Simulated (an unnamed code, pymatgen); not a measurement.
## What cell gives these lines?

The list is the powder pattern of one crystalline phase, taken with neutrons of λ = 2.41 Å. It contains Cs, Ni and Cl. Its calculated density is 3.55 g/cm³.

The pattern is calculated, not measured: kinematic powder neutron diffraction, constant wavelength, bound coherent scattering lengths of natural elements, Lorentz factor 1/(sin² θ cos θ), nuclear scattering alone (pymatgen; isotropic B of 0.24 Å² (Cs), 0.41 Å² (Ni) and 0.35 Å² (Cl)). Listed are all lines between 0° and 80°.

| 2θ (°) | d (Å) | I |
| --- | --- | --- |
| 16.456 | 8.4202 | 76.0 |
| 28.624 | 4.8746 | 46.9 |
| 33.263 | 4.2101 | 0.1 |
| 37.263 | 3.7717 | 1.1 |
| 39.100 | 3.6010 | 24.0 |
| 42.685 | 3.3109 | 20.9 |
| 50.801 | 2.8093 | 3.8 |
| 50.850 | 2.8067 | 37.3 |
| 52.251 | 2.7365 | 84.8 |
| 56.489 | 2.5463 | 100.0 |
| 59.261 | 2.4373 | 28.1 |
| 64.540 | 2.2569 | 22.3 |
| 65.958 | 2.2137 | 3.4 |
| 67.154 | 2.1788 | 0.2 |
| 67.278 | 2.1753 | 14.7 |
| 69.638 | 2.1104 | 0.8 |
| 69.840 | 2.1050 | 25.1 |
| 79.390 | 1.8866 | 3.9 |
| 79.429 | 1.8859 | 77.0 |

**Task.** Index the lines, give the cell and say what the absences tell of the space group.

The lines index on tetragonal axes, where 1/d² = (h² + k²)/a² + l²/c². Least squares over the listed lines gives 1/a² = 0.038559 and 1/c² = 0.003526 Å⁻².

| 2θ (°) | 1/d² obs | hkl | 1/d² calc |
| --- | --- | --- | --- |
| 16.456 | 0.01411 | 002 | 0.01410 |
| 28.624 | 0.04209 | 101 | 0.04208 |
| 33.263 | 0.05642 | 004 | 0.05642 |
| 37.263 | 0.07029 | 103 | 0.07029 |
| 39.100 | 0.07712 | 110 | 0.07712 |
| 42.685 | 0.09122 | 112 | 0.09122 |
| 50.801 | 0.12671 | 105 | 0.12671 |
| 50.850 | 0.12694 | 006 | 0.12694 |
| 52.251 | 0.13354 | 114 | 0.13354 |
| 56.489 | 0.15423 | 200 | 0.15423 |
| 59.261 | 0.16834 | 202 | 0.16834 |
| 64.540 | 0.19632 | 211 | 0.19632 |
| 65.958 | 0.20406 | 116 | 0.20406 |
| 67.154 | 0.21065 | 204 | 0.21065 |
| 67.278 | 0.21134 | 107 | 0.21134 |
| 69.638 | 0.22453 | 213 | 0.22453 |
| 69.840 | 0.22567 | 008 | 0.22567 |
| 79.390 | 0.28094 | 215 | 0.28095 |
| 79.429 | 0.28117 | 206 | 0.28118 |

Cell: a = 5.0926 Å, c = 16.8403 Å; volume 436.7 Å³.

All indices obey h+k+l=2n, so the lattice is body-centred (I). The space group sets no further condition on zones or rows. Absences alone leave I4, I-4, I4/m, I422, I4mm, I-4m2, I-42m and I4/mmm; intensities must choose among them.

The cell's mass is ρV/1.6605 = 933 u, which 2 × Cs2NiCl4 (466.32 u each) matches.

The structure behind the pattern is Cs2NiCl4 in I4/mmm (no. 139):

| site | atom | x | y | z |
| --- | --- | --- | --- | --- |
| 4e | Cs | 0 | 0 | 0.3574 |
| 2a | Ni | 0 | 0 | 0 |
| 4c | Cl | 1/2 | 0 | 0 |
| 4e | Cl | 0 | 0 | 0.1411 |

The structure is made up (other elements in a known structure type) and was relaxed with DFT (PBE) in that symmetry; it need not be stable.

What the underlying runs cost (Cs2NiCl4), all on 4 threads of Arm Neoverse V1, shared host:

| program | run | level | atoms | k-mesh | cutoff | wall time |
| --- | --- | --- | --- | --- | --- | --- |
| pymatgen | neutron powder pattern | – | – | – | – | 1.6 s |
| unnamed code | cell relaxation | PBE, spin-polarised | 7 | 8×8×8 | 420 eV | 2.3 min |

[A formula made up here can match a known compound.]
